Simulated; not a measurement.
# InSe/InSe (GaSe type bilayer): band gap by G0W0 on PBEsol, part 2 of 3

Aim: the quasiparticle gap of InSe/InSe (GaSe type bilayer), starting from PBEsol.

PBEsol, then G0W0 on it, plane waves, PAW. Known limits of the many-body steps: not at the basis limit; coarse mesh for a sheet; no spin-orbit coupling.

So far: Starting point; Relaxation.

## Step 3: The PBEsol band structure

Levels along a band path, at the cheap level, show where the edges lie and whether the meshes to come will hold them.

This step: DFT, PBEsol, plane waves, PAW; PAW set soft_1.

The cell differs from the one that the last finished run ended in (c 54.800 → 51.700 Å).

input.yaml reads:

```yaml
crystal:
  lattice:
    - [3.9470669109, 0.0, 0.0]
    - [-1.9735334554, 3.4182602153, 0.0]
    - [0.0, 0.0, 51.7]
  atoms:
    - { symbol: In, position: [0.3333333333, 0.6666666667, 0.4407504161] }
    - { symbol: In, position: [0.3333333333, 0.6666666667, 0.3875115262] }
    - { symbol: Se, position: [0.6666666667, 0.3333333333, 0.4659187991] }
    - { symbol: Se, position: [0.6666666667, 0.3333333333, 0.3623337815] }
    - { symbol: In, position: [0.3333333333, 0.6666666667, 0.6124884738] }
    - { symbol: In, position: [0.3333333333, 0.6666666667, 0.5592495839] }
    - { symbol: Se, position: [0.6666666667, 0.3333333333, 0.6376662185] }
    - { symbol: Se, position: [0.6666666667, 0.3333333333, 0.5340812009] }
  periodic: [true, true, false]
kpoints:
  mp_grid: { grid: [6, 6, 1] }
  band_path:
    path:
      - [0, 0, 0]
      - [0.5, 0, 0]
      - [0.3333333333333, 0.3333333333333, 0]
      - [0, 0, 0]
    npoints: 10
hamiltonian:
  xc: pbesol
  pseudopotentials: { kind: paw, paw: { folder: soft_1 }, xc_functional: pbe }
scf:
  occupations: { method: fermi_dirac, width: 0.02 }
  n_extra_bands: 6
output:
  eigenvalues: true
  forces: true
  stress: true
  write_density: true
  write_potential: true
  elf: true
  volumetric_format: npy
```

Started as:

```sh
$ dft run input.yaml --threads 2 --pin off --max-ram 92160MiB --backend cuda --events-out ev --progress --plain --runs-dir out --devices 1 --max-vram 13GiB
```

Numbers of over 12 decimals in the logs are rounded to 6 here.

Log:

```text
[...]
GPUs: using 1 of 1 available (devices: 1).
[...]
GPU FFT provider: cuFFT
GPU libraries: cuBLAS 13.8.2, cuFFT 12.4.0, cuSOLVER 12.3.4
Crystal: 8 atoms, lattice volume = 697.542 Å³
Basis set: ecut = 420 eV, 13793 PW (Γ), exchange–correlation on 54×54×720 points (8 copies of the dense FFT grid, shifted against one another)
Bands: 64, of which v1, the nominal top of the filled ones, is band 58 counted from 1 (57 counted from 0)
Symmetry: 12 space group operations
[...]
k-points: 7 of 36 (time reversal used)
[...]
GPU buffer pool allocated for 262440 grid points (all kernels)
[...]
SCF iter  10: F=-43802.459890 eV  HF=-43802.459890 eV  |F-HF|=1.45e-8  |Δ(HF+E_count)|=   1.29e-7  Δρ=1.98e-6  dr2=3.65e-8  ethr=8.62e-11  ⟨swp⟩=23.1  Hψ=5029  notcnv=0
SCF 1 converged in 10 iterations: F = -43802.459890 eV  dr2 = 3.65e-8
[...]
NSCF: frozen V_eff on 31 k-points
SCF converged after 10 iterations
Free energy (F): -43802.459890 eV
[...]
Internal energy: -43802.459890 eV  (E = F + TS)
E sigma→0 (E₀):  -43802.459890 eV
Fermi energy:    -5.045391 eV
[...]
--- Forces (eV/Å), atoms counted from 1 ---
  atom   1  In     0.00000000     0.00000000    -0.02096317
  atom   2  In     0.00000000     0.00000000    -0.04502900
  atom   3  Se    -0.00000000    -0.00000000    -0.00810158
  atom   4  Se    -0.00000000    -0.00000000    -0.06402817
  atom   5  In     0.00000000     0.00000000     0.04502900
  atom   6  In     0.00000000    -0.00000000     0.02096317
  atom   7  Se    -0.00000000    -0.00000000     0.06402817
  atom   8  Se    -0.00000000    -0.00000000     0.00810158
  max |Σ_I F_I| component: 2.26e-17 eV/Å
--- 2D stress c σ (N/m, compression-positive) ---
        2.330364      -0.000000       0.000000
       -0.000000       2.330364       0.000000
        0.000000       0.000000       0.000000
  P = ½ c Tr σ = 2.3304 N/m
--- Band table (eV; the first three rows and the last of 7) ---
  k-point 0: bands = [... 54 lower, -6.3112, -6.2698, -6.2698, -5.7860, -4.3978, -3.8948, -3.1081, -2.9746, ... 2 higher]
  k-point 1: bands = [... 54 lower, -6.6161, -6.5677, -6.3450, -5.7290, -3.4029, -3.0523, -2.4696, -2.3339, ... 2 higher]
  k-point 2: bands = [... 54 lower, -7.1251, -7.0704, -6.5720, -6.1763, -3.6783, -3.4004, -3.3434, -3.0595, ... 2 higher]
  k-point 6: bands = [... 54 lower, -7.5070, -7.2112, -7.1119, -6.9871, -3.6739, -3.4882, -2.9019, -2.6146, ... 2 higher]
```

Wall time 9 s (1 × NVIDIA H100 80GB HBM3 (shared by 6 runs) with 2 threads of AMD EPYC 7R13 (Zen 3), shared host); peak memory 1.3 GiB; 11 s of CPU time.

This step gave:

```
filled bands                    : 58
gap                             : 1.326 eV
valence top at                  : k = (0.150, 0.000, 0.000)
conduction bottom at            : Γ
least direct gap                : 1.388 eV
cell height                     : 51.70 Å
thickness between outer atoms   : 14.23 Å
ionisation potential (top face) : 5.724 eV
electron affinity (top face)    : 4.398 eV
```

The gap is indirect, with the least direct gap 0.06 eV higher.

Electronic bands along the path, in eV, zero at the top of the highest nominally filled band:

| point | band 55 | band 56 | band 57 | band 58 | band 59 | band 60 | band 61 | band 62 |
| --- | --- | --- | --- | --- | --- | --- | --- | --- |
| Γ | -0.59 | -0.55 | -0.55 | -0.06 | 1.33 | 1.83 | 2.62 | 2.75 |
| halfway | -1.16 | -1.11 | -0.64 | -0.12 | 2.50 | 2.60 | 2.70 | 2.89 |
| M | -1.62 | -1.57 | -1.42 | -1.14 | 1.83 | 1.99 | 2.15 | 2.32 |
| halfway | -1.91 | -1.46 | -1.39 | -1.13 | 2.20 | 2.46 | 2.50 | 2.81 |
| K | -1.78 | -1.49 | -1.39 | -1.26 | 2.05 | 2.24 | 2.82 | 3.11 |
| halfway | -1.68 | -1.61 | -0.66 | -0.18 | 2.85 | 2.98 | 3.08 | 3.20 |
| Γ | -0.59 | -0.55 | -0.55 | -0.06 | 1.33 | 1.83 | 2.62 | 2.75 |

Electrostatic potential energy in the ca plane at fractional y = 0.333, with atoms of Se within 0.2 Å of it. With pseudopotentials it is smooth inside the atoms' cores, unlike the true potential.

Values in eV, 6 rows by 16 columns, each cell a mean:
```
  0   0   0   0   0   0  -5 -16  -7  -3  -2  -5 -15 -10  -1  -7
  0   0   0   0   0   0 -13  -8 -13  -2  -1  -6 -12 -14  -2 -14
  0   0   0   0   0   0 -11 -14 -11  -2  -2  -5 -16 -15  -2 -13
  0   0   0   0   0   0  -3 -11  -6  -4  -3  -5 -10  -6  -1  -4
  0   0   0   0   0   0  -1  -3  -9  -6  -4  -9  -5  -1   0  -1
  0   0   0   0   0   0  -1  -4  -8  -5  -4  -8  -5  -2   0  -1
```
Columns run along c (16.0 Å, from fractional 0.22 to 0.53 of the cell; values clipped at the 3rd and 97th percentile), rows up along a (3.9 Å). Atoms in or near the plane, at fractional coordinates: Se at (0.47, 0.67), Se at (0.36, 0.67).

ELF in the ca plane at fractional y = 0.333, with atoms of Se within 0.2 Å of it. It is the smooth field of the valence electrons, not physical close to the nuclei.

Values, 6 rows by 16 columns, each cell a mean:
```
0.00 0.00 0.00 0.00 0.03 0.31 0.74 0.74 0.54 0.17 0.14 0.39 0.72 0.75 0.19 0.69
0.00 0.00 0.00 0.00 0.06 0.51 0.84 0.38 0.62 0.13 0.05 0.50 0.43 0.72 0.32 0.78
0.00 0.00 0.00 0.00 0.06 0.48 0.83 0.52 0.63 0.13 0.06 0.49 0.55 0.76 0.29 0.78
0.00 0.00 0.00 0.00 0.01 0.21 0.61 0.70 0.44 0.21 0.21 0.32 0.66 0.65 0.13 0.58
0.00 0.00 0.00 0.00 0.00 0.02 0.10 0.22 0.21 0.31 0.37 0.22 0.23 0.13 0.02 0.10
0.00 0.00 0.00 0.00 0.00 0.04 0.21 0.35 0.24 0.29 0.34 0.23 0.34 0.26 0.03 0.21
```
Columns run along c (16.0 Å, from fractional 0.22 to 0.53 of the cell), rows up along a (3.9 Å). Atoms in or near the plane, at fractional coordinates: Se at (0.47, 0.67), Se at (0.36, 0.67).

## Step 4: The quasiparticle correction

G0W0 replaces the xc potential by the self-energy, built once from these orbitals. Only a window of levels is corrected, while the sums run over the empty bands that the input names. This step takes PAW set soft_1 files.

This step: G0W0 on PBEsol, plane waves, PAW; PAW set soft_1.

input.yaml, the sections that differ from step 3:

```yaml
kpoints:
  mp_grid: { grid: [6, 6, 1] }
scf:
  occupations: { method: fixed }
  convergence: { dr2_threshold: 1.0e-10 }
gw:
  n_empty_bands: 1133
  ecut_chi: 80.0
  qp_bands: [v2, c2]
  qp_kpoints: band_edges
  screening: { model: contour_deformation }
# crystal, hamiltonian: as in step 3
# output: removed
```

Log:

```text
GPUs: using 1 of 1 available (devices: 1).
[...]
GPU FFT provider: cuFFT
GPU libraries: cuBLAS 13.8.2, cuFFT 12.4.0, cuSOLVER 12.3.4
Crystal: 8 atoms, lattice volume = 697.542 Å³
Basis set: ecut = 420 eV, 13793 PW (Γ)
Bands: 70, of which v1, the nominal top of the filled ones, is band 58 counted from 1 (57 counted from 0)
Symmetry: 12 space group operations
[...]
k-points: 7 of 36 (time reversal used)
[...]
GPU buffer pool allocated for 262440 grid points (all kernels)
[...]
SCF iter  12: F=-43802.459913 eV  HF=-43802.459913 eV  |F-HF|=1.46e-11  |Δ(HF+E_count)|=  4.07e-10  Δρ=9.39e-8  dr2=7.90e-11  ethr=1.00e-12  ⟨swp⟩=19.6  Hψ=3672  notcnv=0
SCF 1 converged in 12 iterations: F = -43802.459913 eV  dr2 = 7.90e-11
[...]
the band table was solved once the SCF had ended and its energy, with any forces and stress, was formed, with the checks that follow a solve (2362 applications of the Hamiltonian). They found nothing against the state; the energy, forces and stress were not computed again (output.eigenvalues in the input reference)
[...]
WARN: eigensolver did not converge (k=0): 2 band(s) unlocked after 6 eigensolves, warm-restarted (20 sweeps on the last) at ethr=2.19e-11 eV (storage-precision floor; scheduled 1.00e-12 eV) (lowest unlocked band 1193, counted from 0; max residual 2.04e-4 eV among the unlocked bands, 2.04e-4 eV over every band; other slots of this pass that fall short are told together in one closing line; warning suppressed until the next SCF loop or pass starts)
WARN: eigensolver did not converge in 2 slots of this pass, the one above among them; of largest residual over every band (k=4): 2 band(s) unlocked (lowest unlocked band 1194, counted from 0; max residual 8.56e-4 eV among the unlocked bands, 8.56e-4 eV over every band); of lowest unlocked band (k=0): band 1193
G₀W₀ screening: q 1/7
[... further progress lines ...]
SCF converged after 12 iterations
Free energy (F): -43802.459913 eV
[...]
Internal energy: -43802.459913 eV  (E = F + TS)
E sigma→0 (E₀):  -43802.459913 eV
Fermi energy:    -5.728872 eV
[...]
--- Band table (eV; the first three rows and the last of 7) ---
  k-point 0: bands = [... 54 lower, -6.3111, -6.2697, -6.2697, -5.7859, -4.3977, -3.8947, -3.1079, -2.9744, ... 8 higher]
  k-point 1: bands = [... 54 lower, -6.6160, -6.5676, -6.3449, -5.7289, -3.4028, -3.0522, -2.4694, -2.3338, ... 8 higher]
  k-point 2: bands = [... 54 lower, -7.1250, -7.0703, -6.5719, -6.1762, -3.6781, -3.4003, -3.3433, -3.0593, ... 8 higher]
  k-point 6: bands = [... 54 lower, -7.5069, -7.2111, -7.1118, -6.9870, -3.6737, -3.4881, -2.9018, -2.6144, ... 8 higher]
  ° read free of the cell's end (the report's vacuum.weakly_bound_levels)
--- G₀W₀: contour deformation, 7 samples at zero and on the imaginary axis and 2 off it, 36 q-points, 1133 empty bands' worth ---
  eigenvalues of the whole cell's RPA ε∞ on this k-mesh (on a slab, of 1 + 4πα/V) = 1.2810, 3.3383, 3.3383; static W/v taken at q = 0 is 0.431686
  band pass: the eigensolver left bands unlocked in 2 slots; of largest residual, k=4: 1 band unlocked, the lowest band 1195 (counted from 1), max residual 1.68e-4 eV over all its bands; `*` marks the rows of those k-points, and any row can be off: every row's sums read bands of every k-point
  gw.qp_kpoints: band_edges: 6 of 7 stored k-points solved, in 1 pass; an edge of the gap read off the rows below is read off those points alone
    valence top: of the k-points left out ik 5 came nearest to being solved in a further pass, in band 58 (counted from 1, as in the quasiparticle table): it holds the edge there only if its correction is more favourable than any solved in that band by at least 0.846 eV; those differ by 0.098 eV
    conduction bottom: of the k-points left out ik 5 came nearest to being solved in a further pass, in band 59 (counted from 1, as in the quasiparticle table): it holds the edge there only if its correction is more favourable than any solved in that band by at least 0.831 eV; those differ by 0.323 eV
    ik  band        ε_KS         Σx   Σc(E_QP)       V_xc       Z   E_QP_lin       E_QP  E_QP is
     0    57     -6.2697   -18.1838     1.6709   -15.9912  0.7460    -6.7977    -6.7915  root *
     0    58     -5.7859   -15.5331     1.0624   -13.9959  0.7520    -6.2652    -6.2607  root *
     0    59     -4.3977   -10.0622    -3.0083   -13.5374  0.7793    -3.9276    -3.9308  root *
     0    60     -3.8947   -10.4133    -3.1562   -14.1238  0.7706    -3.3338    -3.3405  root *
     1    57     -6.3449   -15.5121     1.4011   -13.5230  0.7433    -6.9451    -6.9330  root
     1    58     -5.7289   -15.9908     1.1421   -14.3415  0.7528    -6.2412    -6.2360  root
     1    59     -3.4028   -10.6724    -3.2921   -14.5331  0.7681    -2.8277    -2.8340  root
     1    60     -3.0522   -10.8278    -3.4418   -14.8906  0.7631    -2.4196    -2.4313  root
     2    57     -6.5719   -15.6343     1.3878   -13.6589  0.7438    -7.1698    -7.1595  root
     2    58     -6.1762   -15.7585     1.1791   -14.0445  0.7523    -6.7174    -6.7112  root
     2    59     -3.6781    -7.3481    -3.3333   -11.0763  0.7818    -3.2803    -3.2832  root
     2    60     -3.4003    -7.8347    -3.3703   -11.6386  0.7741    -2.9626    -2.9668  root
     3    57     -7.1448   -14.9779     1.4617   -12.8992  0.7390    -7.7717    -7.7617  root
     3    58     -6.8676   -15.0784     1.3292   -13.1764  0.7478    -7.4492    -7.4403  root
     3    59     -3.8946    -8.1584    -3.1865   -11.7336  0.7787    -3.5033    -3.5060  root
     3    60     -3.7343    -9.4379    -3.3587   -13.3195  0.7752    -3.2062    -3.2113  root
     4    57     -6.3813   -15.7684     1.3825   -13.8044  0.7445    -6.9729    -6.9628  root *
     4    58     -5.9058   -16.1535     1.1912   -14.4385  0.7525    -6.4353    -6.4295  root *
     4    59     -2.8706   -10.8178    -3.6070   -15.0646  0.7599    -2.2211    -2.2309  root *
     4    60     -2.7427    -7.8274    -3.5291   -11.8011  0.7703    -2.2932    -2.2981  root *
     6    57     -7.1118   -15.0393     1.3126   -13.1161  0.7513    -7.7321    -7.7223  root
     6    58     -6.9870   -16.9434     1.9364   -14.4389  0.7295    -7.5654    -7.5550  root
     6    59     -3.6737    -6.9861    -3.1835   -10.4863  0.7786    -3.3551    -3.3570  root
     6    60     -3.4881    -7.3149    -3.2203   -10.8770  0.7744    -3.1438    -3.1462  root
```

Elapsed: 2.2 min, on 1 × NVIDIA H100 80GB HBM3 (shared by 6 runs) with 2 threads; peak memory 5 GiB; 3 min of CPU time.

Numbers from this step:

```yaml
bands_summed: 1191
plane_waves_in_the_screening_matrix: 1089
q_points_in_the_mesh: 36
g0w0_gap_on_the_mesh: 2.305 eV
k_of_the_valence_top: 0, 0.1667, 0
k_of_the_conduction_bottom: 0, 0, 0
starting_gap_on_the_mesh: 1.331 eV
z_at_the_valence_top: 0.7528
z_at_the_conduction_bottom: 0.7793
least_direct_g0w0_gap_on_the_computed_points: 2.330 eV
```

The gap on the mesh goes from 1.33 eV to 2.31 eV, a correction of +0.97 eV. Between the two edge states, bare exchange in place of the xc potential would open the gap by 5.12 eV, and correlation takes back 4.15 eV.

Limits: finite bands, cutoff and mesh; coarse mesh for a sheet; no spin-orbit coupling. v1 is the top filled band, c1 the lowest empty one. Levels before and after the correction, in eV, zero at the valence-band top of each column:

|  | conduction bottom | valence top |
| --- | --- | --- |
| Kohn-Sham | 1.33 | 0.00 |
| G0W0 | 2.31 | 0.00 |

|  | level | occupation | energy (eV) |
| --- | --- | --- | --- |
| Kohn-Sham | Γ v2 | 2 | -0.541 |
| Kohn-Sham | Γ v1 | 2 | -0.057 |
| Kohn-Sham | Γ c1 | 0 | 1.331 |
| Kohn-Sham | Γ c2 | 0 | 1.834 |
| Kohn-Sham | (0 0.167 0) v2 | 2 | -0.616 |
| Kohn-Sham | (0 0.167 0) v1 | 2 | 0.000 |
| Kohn-Sham | (0 0.167 0) c1 | 0 | 2.326 |
| Kohn-Sham | (0 0.167 0) c2 | 0 | 2.677 |
| G0W0 | Γ v2 | 2 | -0.555 |
| G0W0 | Γ v1 | 2 | -0.025 |
| G0W0 | Γ c1 | 0 | 2.305 |
| G0W0 | Γ c2 | 0 | 2.896 |
| G0W0 | (0 0.167 0) v2 | 2 | -0.697 |
| G0W0 | (0 0.167 0) v1 | 2 | 0.000 |
| G0W0 | (0 0.167 0) c1 | 0 | 3.402 |
| G0W0 | (0 0.167 0) c2 | 0 | 3.805 |

How the two edges are built up, in eV (the quasiparticle level is the starting level plus Σx plus Σc less Vxc):

| run | edge | start | Σx | Σc | Vxc | Z | QP |
| --- | --- | --- | --- | --- | --- | --- | --- |
| G0W0 | valence top | -5.73 | -15.99 | 1.14 | -14.34 | 0.75 | -6.24 |
| G0W0 | conduction bottom | -4.40 | -10.06 | -3.01 | -13.54 | 0.78 | -3.93 |

The mesh misses an edge: the PBEsol gap is 1.33 eV on it and 1.33 eV over path and its own mesh together. Taking the shift of +0.97 eV as rigid gives 2.30 eV for the zone.

[end of part 2 of 3]

[Paths, hosts, dates, memory and timing lines, banners, echoed tables and standing remarks are left out of the program output.]

[Logs are printed without paths, hosts, clocks, repeated set-up lines and the standing remarks that a program may print on its own settings, such as how far it seeks lower states.]

[Runs of the session that timed out or met a known fault of the program may be left out.]

[Cells called generated may have been cut or substituted from an entry of the Crystallography Open Database or the Materials Project.]

[Hosts, paths, dates, database ids (printed as entryN), source tags and the programs' standing remarks are cut or masked in the printed files.]
